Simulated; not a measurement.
## λ, α²F and ρ(T) of LaAlB in the AlB2 type

Question: is the lattice of LaAlB in the AlB2 type stable, and if so, what are its coupling constant and resistivity?

Program: an electronic-structure code. Level of theory: DFT PBE, scalar-relativistic, plane waves, PAW; PAW set soft_1. Results are calculated unless marked as measured.

The structure was built from a prototype and need not be the compound's stable phase.

## (1) The structure

It takes space group P-6m2 (No. 187, hexagonal). Conventional cell: a = 4.054 Å, b = 4.054 Å, c = 4.256 Å, α = 90.00°, β = 90.00°, γ = 120.00°. La has 6 Al at 3.16 Å and 6 B at 3.16 Å nearest. Nearest to B lie 3 Al at 2.34 Å and 6 La at 3.16 Å. Nearest to Al lie 3 B at 2.34 Å and 6 La at 3.16 Å. Farther neighbours are not listed.

Structure file:

```cif
data_structure
_symmetry_space_group_name_H-M 'P 1'
_symmetry_Int_Tables_number 1
_cell_length_a 4.0538
_cell_length_b 4.0538
_cell_length_c 4.2565
_cell_angle_alpha 90.000
_cell_angle_beta 90.000
_cell_angle_gamma 120.000
_cell_volume 60.58
loop_
_atom_site_label
_atom_site_type_symbol
_atom_site_fract_x
_atom_site_fract_y
_atom_site_fract_z
_atom_site_occupancy
La1 La 0.00000 0.00000 0.00000 1
B2 B 0.33333 0.66667 0.50000 1
Al3 Al 0.66667 0.33333 0.50000 1
```

## (2) Relaxation

Lattice constant and positions set the bands and the force constants, so the cell is relaxed first.

Contents of input.yaml:

```yaml
crystal:
  lattice:
    - [4.0538, 0.0, 0.0]
    - [-2.0269, 3.51069, 0.0]
    - [0.0, 0.0, 4.25649]
  atoms:
    - { symbol: La, position: [0.0, 0.0, 0.0] }
    - { symbol: B, position: [0.33333333, 0.66666667, 0.5] }
    - { symbol: Al, position: [0.66666667, 0.33333333, 0.5] }
kpoints:
  mp_grid: { grid: [9, 9, 8] }
hamiltonian:
  xc: pbe
  pseudopotentials: { kind: paw, paw: { folder: soft_1 } }
scf:
  occupations: { method: gaussian, width: 0.1 }
output:
  forces: true
  stress: true
  eigenvalues: true
relax:
  adjacent_minimum: "off"
  f_tol: 0.005
  max_steps: 80
  cell: { stress_tol: 0.05 }
```

Launch:

```
> dft run input.yaml --threads 4 --pin off --max-ram 12288MiB --backend cpu --events-out ev --progress --plain --runs-dir out
```

Numbers of over 12 decimals in the logs are rounded to 6 here.

Log:

```text
Engine: dft, aarch64-unknown-linux-gnu
Pseudopotentials: kind: paw
Pseudopotential: La, paw, valence charge 11, recommended cutoff 420 eV (normal), soft_1/La.paw
Pseudopotential: B, paw, valence charge 3, recommended cutoff 420 eV (normal), soft_1/B.paw
Pseudopotential: Al, paw, valence charge 3, recommended cutoff 420 eV (normal), soft_1/Al.paw
Functional definition: PBE
  parameter kappa = 0.804
  parameter beta = 0.066725
  exchange = pbe_x(kappa = kappa, mu = beta*pi^2/3)
  correlation = pbe_c(beta = beta)
Crystal: 3 atoms, lattice volume = 60.577 Å³
Basis set: ecut = 420 eV, 1203 PW (Γ), exchange–correlation on 60×60×60 points (8 copies of the dense FFT grid, shifted against one another)
Bands: 13, of which v1, the nominal top of the filled ones, is band 9 counted from 1 (8 counted from 0)
Symmetry: 12 space group operations
Space group: P-6m2 (ITA 187), of the structure as read, at distance tolerance 3.9e-5 Å
k-points: 60 of 648 (time reversal used)
Non-local potential: La, projectors of the file, l = 0: 3, l = 1: 2, l = 2: 2, l = 3: 3
Non-local potential: B, projectors of the file, l = 0: 2, l = 1: 2, l = 2: 1
Non-local potential: Al, projectors of the file, l = 0: 2, l = 1: 2, l = 2: 1
PAW form: soft (Blöchl's): semilocal exchange-correlation on the pseudo side does not see the compensation charge
PAW one-centre angular grid: La, 590 points (default); XC on 64 Gauss nodes
PAW one-centre angular grid: B, 110 points (default); XC on 64 Gauss nodes
PAW one-centre angular grid: Al, 110 points (default); XC on 64 Gauss nodes
Initial density: superposition of atomic densities (chi_scale 0.1, normalization cell, long waves kept (reshape's long-wave potential 0.00 eV rms))
Initial wavefunctions: pseudopotential atomic-orbital guess
Functional: x = pbe(κ = 0.804, μ = 0.219515), c = pbe(β = 0.066725)
SCF iter   1: F=—  HF=-6944.531041 eV  |F-HF|=—  |Δ(HF+E_count)|=         —  Δρ=2.99e-2  dr2=1.01e0  ethr=3.10e-3  ⟨swp⟩=4.4  Hψ=4078  notcnv=0
preconditioner: auto → none  [metal: Δε(μ)=0.056 eV  Ē_g=10.312 eV  σ=0.100 eV  W_gap=0.29  n_scr=8 (ndim 8)  ℏωp=18.5 eV  f_vac=0.000  D(μ)=2.62/eV (n_scr^D=20)  sad-step TF]
SCF iter   2: F=—  HF=-6944.340331 eV  |F-HF|=—  |Δ(HF+E_count)|=   1.91e-1  Δρ=1.50e-2  dr2=1.63e-1  ethr=3.10e-3  ⟨swp⟩=2.3  Hψ=1699  notcnv=0  defer=11
SCF iter   3: F=—  HF=-6944.304386 eV  |F-HF|=—  |Δ(HF+E_count)|=   3.59e-2  Δρ=5.01e-3  dr2=3.61e-2  ethr=9.57e-4  ⟨swp⟩=2.2  Hψ=1041  notcnv=0  defer=11
SCF iter   4: F=—  HF=-6944.296494 eV  |F-HF|=—  |Δ(HF+E_count)|=   7.89e-3  Δρ=7.41e-4  dr2=5.16e-4  ethr=2.12e-4  ⟨swp⟩=2.0  Hψ=1237  notcnv=0  defer=11
SCF iter   5: F=—  HF=-6944.296475 eV  |F-HF|=—  |Δ(HF+E_count)|=   1.86e-5  Δρ=2.21e-4  dr2=5.62e-5  ethr=3.04e-6  ⟨swp⟩=2.5  Hψ=1479  notcnv=0  defer=11
SCF iter   6: F=—  HF=-6944.296456 eV  |F-HF|=—  |Δ(HF+E_count)|=   1.96e-5  Δρ=4.70e-5  dr2=1.03e-6  ethr=3.31e-7  ⟨swp⟩=2.5  Hψ=1221  notcnv=0  defer=10
SCF iter   7: F=-6944.296457 eV  HF=-6944.296456 eV  |F-HF|=3.95e-8  |Δ(HF+E_count)|=   6.14e-7  Δρ=1.21e-5  dr2=3.66e-8  ethr=5.88e-10  ⟨swp⟩=8.1  Hψ=4679  notcnv=0
SCF 1 converged in 7 iterations: F = -6944.296457 eV  dr2 = 3.66e-8
  greatest PAW one-centre occupation: 0.971 electrons in one spin orbital (limit 2), on the La atom at site 0 (counted from 0), in its partial waves of l = 0
relax step   1: F+E_penalty+E_count = -6944.29645652 eV  Δ(F+E_penalty+E_count) = +0.000e0 eV  max|allowed force component| = 1.110e-16 eV/Å  Δτ_max = 0.0000 Å  P = -3.664 GPa  Ω = 60.577 Å³  (7 SCF iters, dr2 threshold 1.00e-7 eV, accepted)
Crystal: 3 atoms, lattice volume = 58.203 Å³
Basis set: ecut = 420 eV, 1131 PW (Γ), exchange–correlation on 60×60×60 points (8 copies of the dense FFT grid, shifted against one another)
Initial density: handed on by an earlier stage of this run
Initial wavefunctions: those handed on with the density
iter 1 solved again at ethr=5.32e-4 eV; its pass at ethr=3.10e-3 eV (dr2=9.05e-2 eV) is discarded
SCF iter   1: F=—  HF=-6944.465559 eV  |F-HF|=—  |Δ(HF+E_count)|=         —  Δρ=8.48e-3  dr2=9.03e-2  ethr=5.32e-4  ⟨swp⟩=1.0  Hψ=8603  notcnv=0
preconditioner: auto → none  [metal: Δε(μ)=0.003 eV  Ē_g=10.183 eV  σ=0.100 eV  W_gap=0.02  n_scr=8 (ndim 8)  ℏωp=18.9 eV  f_vac=0.000  D(μ)=3.36/eV (n_scr^D=22)]
SCF iter   2: F=—  HF=-6944.461566 eV  |F-HF|=—  |Δ(HF+E_count)|=   3.99e-3  Δρ=6.70e-3  dr2=7.48e-2  ethr=5.31e-4  ⟨swp⟩=3.4  Hψ=1584  notcnv=0
SCF iter   3: F=—  HF=-6944.445422 eV  |F-HF|=—  |Δ(HF+E_count)|=   1.61e-2  Δρ=1.68e-3  dr2=1.11e-3  ethr=4.40e-4  ⟨swp⟩=2.6  Hψ=1578  notcnv=0  defer=4
SCF iter   4: F=—  HF=-6944.445246 eV  |F-HF|=—  |Δ(HF+E_count)|=   1.76e-4  Δρ=3.03e-4  dr2=3.30e-5  ethr=6.51e-6  ⟨swp⟩=2.4  Hψ=1260  notcnv=0  defer=4
SCF iter   5: F=—  HF=-6944.445250 eV  |F-HF|=—  |Δ(HF+E_count)|=   4.24e-6  Δρ=7.97e-5  dr2=2.18e-6  ethr=1.94e-7  ⟨swp⟩=2.1  Hψ=1146  notcnv=0  defer=4
SCF iter   6: F=-6944.445251 eV  HF=-6944.445251 eV  |F-HF|=4.72e-8  |Δ(HF+E_count)|=   7.58e-7  Δρ=1.42e-5  dr2=8.14e-8  ethr=1.76e-9  ⟨swp⟩=7.7  Hψ=4783  notcnv=0
SCF 2 converged in 6 iterations: F = -6944.445251 eV  dr2 = 8.14e-8
relax step   2: F+E_penalty+E_count = -6944.44525109 eV  Δ(F+E_penalty+E_count) = -1.488e-1 eV  max|allowed force component| = 1.064e-16 eV/Å  Δτ_max = 0.0000 Å  P = -0.332 GPa  Ω = 58.203 Å³  energy of the carried Pulay correction = +5.142e-4 eV  (6 SCF iters, dr2 threshold 3.00e-7 eV, accepted)
Crystal: 3 atoms, lattice volume = 57.816 Å³
iter 1 solved again at ethr=2.59e-6 eV; its pass at ethr=3.10e-3 eV (dr2=4.40e-4 eV) is discarded
SCF iter   1: F=—  HF=-6944.445637 eV  |F-HF|=—  |Δ(HF+E_count)|=         —  Δρ=6.09e-4  dr2=4.60e-4  ethr=2.59e-6  ⟨swp⟩=2.4  Hψ=7577  notcnv=0
preconditioner: auto → none  [metal: Δε(μ)=0.021 eV  Ē_g=10.077 eV  σ=0.100 eV  W_gap=0.12  n_scr=8 (ndim 8)  ℏωp=18.9 eV  f_vac=0.000  D(μ)=3.26/eV (n_scr^D=22)]
SCF iter   2: F=—  HF=-6944.445615 eV  |F-HF|=—  |Δ(HF+E_count)|=   2.21e-5  Δρ=4.70e-4  dr2=3.77e-4  ethr=2.59e-6  ⟨swp⟩=2.0  Hψ=1060  notcnv=0
SCF iter   3: F=—  HF=-6944.445532 eV  |F-HF|=—  |Δ(HF+E_count)|=   8.26e-5  Δρ=1.07e-4  dr2=4.92e-6  ethr=2.22e-6  ⟨swp⟩=2.0  Hψ=1045  notcnv=0
SCF iter   4: F=—  HF=-6944.445531 eV  |F-HF|=—  |Δ(HF+E_count)|=   9.21e-7  Δρ=1.72e-5  dr2=1.48e-7  ethr=1.76e-9  ⟨swp⟩=5.0  Hψ=4533  notcnv=0
SCF iter   5: F=-6944.445531 eV  HF=-6944.445531 eV  |F-HF|=7.30e-10  |Δ(HF+E_count)|=   5.24e-8  Δρ=3.25e-6  dr2=3.81e-9  ethr=8.70e-10  ⟨swp⟩=3.0  Hψ=2966  notcnv=0
SCF 3 converged in 5 iterations: F = -6944.445531 eV  dr2 = 3.81e-9
relax step   3: F+E_penalty+E_count = -6944.44553105 eV  Δ(F+E_penalty+E_count) = -2.800e-4 eV  max|allowed force component| = 1.187e-16 eV/Å  Δτ_max = 0.0000 Å  P = +0.197 GPa  Ω = 57.816 Å³  energy of the carried Pulay correction = +5.989e-4 eV  (5 SCF iters, dr2 threshold 3.00e-7 eV, accepted)
[...]
relax step   4: F+E_penalty+E_count = -6944.44559436 eV  Δ(F+E_penalty+E_count) = -6.331e-5 eV  max|allowed force component| = 1.033e-16 eV/Å  Δτ_max = 0.0000 Å  P = -0.002 GPa  Ω = 57.965 Å³  energy of the carried Pulay correction = +5.665e-4 eV  (4 SCF iters, dr2 threshold 1.46e-7 eV, accepted)
Basis set: ecut = 420 eV, 1131 PW (Γ), exchange–correlation on 54×54×60 points (8 copies of the dense FFT grid, shifted against one another)
Initial wavefunctions: pseudopotential atomic-orbital guess (no wavefunctions were taken with the density)
iter 1 solved again at ethr=6.06e-8 eV; its pass at ethr=3.10e-3 eV (dr2=1.03e-5 eV) is discarded
SCF iter   1: F=—  HF=-6944.445561 eV  |F-HF|=—  |Δ(HF+E_count)|=         —  Δρ=6.75e-5  dr2=2.85e-7  ethr=6.06e-8  ⟨swp⟩=3.2  Hψ=6810  notcnv=0
preconditioner: auto → none  [metal: Δε(μ)=0.021 eV  Ē_g=10.065 eV  σ=0.100 eV  W_gap=0.12  n_scr=8 (ndim 8)  ℏωp=18.9 eV  f_vac=0.000  D(μ)=3.26/eV (n_scr^D=22)]
SCF iter   2: F=—  HF=-6944.445560 eV  |F-HF|=—  |Δ(HF+E_count)|=   1.00e-6  Δρ=3.48e-5  dr2=7.68e-8  ethr=1.68e-9  ⟨swp⟩=2.0  Hψ=1063  notcnv=0
SCF iter   3: F=—  HF=-6944.445561 eV  |F-HF|=—  |Δ(HF+E_count)|=   8.86e-7  Δρ=6.51e-6  dr2=7.84e-8  ethr=4.52e-10  ⟨swp⟩=2.1  Hψ=1219  notcnv=0
SCF iter   4: F=—  HF=-6944.445561 eV  |F-HF|=—  |Δ(HF+E_count)|=   1.69e-8  Δρ=1.06e-6  dr2=7.35e-10  ethr=4.52e-10  ⟨swp⟩=2.0  Hψ=1031  notcnv=0
SCF iter   5: F=—  HF=-6944.445561 eV  |F-HF|=—  |Δ(HF+E_count)|=  2.09e-11  Δρ=4.63e-7  dr2=4.13e-11  ethr=4.32e-12  ⟨swp⟩=2.0  Hψ=1066  notcnv=0
SCF iter   6: F=-6944.445561 eV  HF=-6944.445561 eV  |F-HF|=2.73e-12  |Δ(HF+E_count)|=  3.64e-11  Δρ=9.47e-8  dr2=2.95e-12  ethr=1.00e-12  ⟨swp⟩=5.2  Hψ=3118  notcnv=0
SCF 5 converged in 6 iterations: F = -6944.445561 eV  dr2 = 2.95e-12
relax step   5: F+E_penalty+E_count = -6944.44556058 eV  Δ(F+E_penalty+E_count) = +3.378e-5 eV  max|allowed force component| = 1.079e-16 eV/Å  Δτ_max = 0.0000 Å  P = -0.004 GPa  Ω = 57.965 Å³  stress off target by 1.63e-2 GPa  SCF on the basis re-selected at this cell (its energy is not comparable with the rows above)  (6 SCF iters)
basis re-selected at this cell: Δ(F+E_penalty+E_count) = +3.378e-5 eV, ΔP = -0.002 GPa vs the last step (what re-selecting the basis moved, of the pressure what is left beyond the Pulay correction that the steps carried, after the strain that the cell walked since its last selection, with what the two solves' SCF thresholds leave and, on support functions, any second-order correction that the steps lacked; it is no measure of the basis error at this ecutwfc). The dense FFT grid was sized anew with the basis: this SCF ran on 27×27×30 points, the steps before it on 30×30×30, so part of this shift can come from that change (see relax.cell in the input reference). [rest of the remark cut]
SCF converged after 6 iterations
Free energy (F): -6944.445561 eV
Harris-Foulkes:  -6944.445561 eV  (|F-HF|=2.73e-12)
Internal energy: -6944.429279 eV  (E = F + TS)
E sigma→0 (E₀):  -6944.437420 eV
Entropy (-TS):   -0.016281 eV (-5.427 meV/atom)
Fermi energy:    9.738453 eV
--- Per-component energies (eV) ---
  E_band       = -18.880206
  E_kinetic    = 253.604213
  E_local      = -316.222957  (includes V_loc(G=0)·N_el)
  E_nonlocal   = 105.998495
  E_hartree    = 114.069875
  E_xc         = -212.468290
  E_vxc        = -211.601204  (∫ρ·V_xc dr)
  E_paw        = -5963.909738  (= ΣΔE_a)
  E_vpaw       = -78.798521  (= ΣTr[D̂ρ^β])
  E_aug_tail   = 0.000003  (compensation charges beyond the density's cutoff)
  E_ewald      = -925.500878
  E_smearing   = -0.016281  (= −TS)
  E_closure    = 0.000000  (closes the sum)
  Σ components = -6944.445561   (vs F -6944.445561, Δ=0.00e0)
--- Forces (eV/Å), atoms counted from 1 ---
  atom   1  La     0.00000000    -0.00000000     0.00000000
  atom   2  B     -0.00000000    -0.00000000     0.00000000
  atom   3  Al     0.00000000     0.00000000     0.00000000
  max |Σ_I F_I| component: 1.20e-16 eV/Å
--- Stress (GPa, compression-positive) ---
       -0.014475       0.000000       0.000000
        0.000000      -0.014475       0.000000
        0.000000       0.000000       0.016345
  P = ⅓ Tr σ = -0.0042 GPa (-0.042 kbar)
--- Band table (eV; the first three rows and the last of 60) ---
  k-point 0: bands = [... 5 lower, 9.0246, 9.2993, 9.2993, 9.4075, 11.3408, 12.1014, 12.1014, 12.2950]
  k-point 1: bands = [... 5 lower, 8.3541, 9.3600, 9.3600, 9.9820, 11.3942, 12.0508, 12.0508, 12.2640]
  k-point 2: bands = [... 5 lower, 7.4687, 9.5223, 9.5223, 10.6868, 11.5366, 11.8791, 11.8791, 12.1529]
  k-point 59: bands = [... 5 lower, 4.6491, 7.9734, 9.3752, 9.7224, 12.0837, 12.3156, 12.3787, 12.3837]
--- Relaxed structure (4 steps of the walk, 4 accepted, 1 SCFs on fresh bases) ---
  F+E_penalty+E_count = -6944.44556058 eV   max|allowed force component| = 1.079e-16 eV/Å   (the final SCF, on the basis selected at the relaxed cell)
  cell:  # Å, volume = 57.9646 Å³
    - [3.872484, 0.0, 0.0]
    - [-1.936242, 3.353670, 0.0]
    - [0.0, 0.0, 4.463265]
  atoms:
    - { symbol: La, position: [0, 0, 0.0] }
    - { symbol: B, position: [0.333333, 0.666667, 0.5] }
    - { symbol: Al, position: [0.666667, 0.333333, 0.5] }
```

It took 7.1 s on 4 threads of Arm Neoverse V2, shared host; peak memory 0.5 GiB; 26 s of CPU time.

Step by step:

```
step  energy less that of the first step (eV)  largest force component (eV/Å)  pressure (GPa)  volume (Å³)
   1                                   0.0000                          0.0000           -3.66        60.58
   2                                  -0.1488                          0.0000           -0.33        58.20
   3                                  -0.1491                          0.0000            0.20        57.82
   4                                  -0.1491                          0.0000            0.00        57.96
  5*                                  -0.1491                          0.0000            0.00        57.96
```

Relaxation steps marked * repeat the geometry before them on a plane-wave basis chosen anew for their cell, so energy and pressure can jump there.

Forces are held to the 12 operations that the run works with; a distortion that breaks them can't arise in this run.

```
conventional cell, symmetrised  before  after  change
                         a (Å)   4.054  3.872  -4.5 %
                         b (Å)   4.054  3.872  -4.5 %
                         c (Å)   4.256  4.463  +4.9 %
              volume (Å³/atom)   20.19  19.32  -4.3 %
```

Final coordinates:

```xyz
3
Lattice="3.8725 0.0000 0.0000 -1.9362 3.3537 0.0000 0.0000 0.0000 4.4633" Properties=species:S:1:pos:R:3 pbc="T T T"
La    0.0000    0.0000    0.0000
B     0.0000    2.2358    2.2316
Al    1.9362    1.1179    2.2316
```

This step gave:

- pressure: -0.004202 GPa
- volume per atom: 19.32 Å³/atom
- metallic on mesh: yes
- gap on the k-mesh: 0 eV

The largest force is now zero by symmetry and the largest stress component 0.016 GPa.

## (3) Tight relaxation

No force is left; the cell is relaxed once more with another smearing and tight thresholds.

input.yaml, the sections that differ from step 2:

```yaml
crystal:
  lattice:
    - [3.8724843896, 0.0, 0.0]
    - [-1.9362421948, 3.3536698571, 0.0]
    - [0.0, 0.0, 4.4632649525]
  atoms:
    - { symbol: La, position: [0.0, 0.0, 0.0] }
    - { symbol: B, position: [0.3333333333, 0.6666666667, 0.5] }
    - { symbol: Al, position: [0.6666666667, 0.3333333333, 0.5] }
kpoints:
  mp_grid: { grid: [9, 9, 6] }
scf:
  occupations: { method: methfessel_paxton, width: 0.2 }
relax:
  adjacent_minimum: "off"
  f_tol: 0.001
  max_steps: 60
  cell: { stress_tol: 0.01 }
# hamiltonian, output: as in step 2
```

Log:

```text
[the first part of the log is left out]
  E_vxc        = -211.572449  (∫ρ·V_xc dr)
  E_paw        = -5963.910303  (= ΣΔE_a)
  E_vpaw       = -78.805763  (= ΣTr[D̂ρ^β])
  E_aug_tail   = 0.000003  (compensation charges beyond the density's cutoff)
  E_ewald      = -925.051729
  E_smearing   = -0.002189  (= −TS)
  E_closure    = 0.000000  (closes the sum)
  Σ components = -6944.444254   (vs F -6944.444254, Δ=0.00e0)
[...]
--- Stress (GPa, compression-positive) ---
       -0.002747       0.000000      -0.000000
        0.000000      -0.002747      -0.000000
       -0.000000      -0.000000       0.001632
  P = ⅓ Tr σ = -0.0013 GPa (-0.013 kbar)
--- Band table (eV; the first three rows and the last of 48) ---
[...]
--- Relaxed structure (4 steps of the walk, 4 accepted, 1 SCFs on fresh bases) ---
[...]
cell:  # Å, volume = 58.0450 Å³
    - [3.871067, 0, -1.2573176997155604e-19]
    - [-1.935533, 3.352442, 0]
    - [-1.4491322517433715e-19, 0, 4.472730]
  atoms:
    - { symbol: La, position: [0, 0, 0] }
    - { symbol: B, position: [0.333333, 0.666667, 0.5] }
    - { symbol: Al, position: [0.666667, 0.333333, 0.5] }
```

Wall time 5.2 s (4 threads); peak memory 0.48 GiB; 19 s of CPU time.

Relaxation path:

```
step  energy less that of the first step (eV)  largest force component (eV/Å)  pressure (GPa)  volume (Å³)
   1                                   0.0000                          0.0000            0.10        57.96
   2                                   0.0000                          0.0000           -0.16        58.16
   3                                  -0.0001                          0.0000           -0.01        58.05
   4                                  -0.0001                          0.0000            0.00        58.04
   5                                  -0.0001                          0.0000            0.00        58.04
```

The log counts 1 steps on a newly chosen plane-wave basis, not all of them marked here; energy and pressure can jump at such steps.

```
conventional cell, symmetrised  before  after  change
                         a (Å)   3.872  3.871  -0.0 %
                         b (Å)   3.872  3.871  -0.0 %
                         c (Å)   4.463  4.473  +0.2 %
              volume (Å³/atom)   19.32  19.35  +0.1 %
```

The relaxed structure:

```xyz
3
Lattice="3.8711 0.0000 0.0000 -1.9355 3.3524 0.0000 0.0000 0.0000 4.4727" Properties=species:S:1:pos:R:3 pbc="T T T"
La    0.0000    0.0000    0.0000
B     0.0000    2.2350    2.2364
Al    1.9355    1.1175    2.2364
```

Numbers from this step:

| Property | Result |
| --- | --- |
| pressure | -0.001288 GPa |
| volume per atom | 19.35 Å³/atom |

The largest force is now zero by symmetry and the largest stress component 0.0027 GPa, small enough for phonons.

[end of part 1 of 4]

[Logs are printed without paths, hosts, clocks, repeated set-up lines and the standing remarks that a program may print on its own settings, such as how far it seeks lower states.]

[Hosts, paths, dates, database ids (printed as entryN), source tags and the programs' standing remarks are cut or masked in the printed files.]
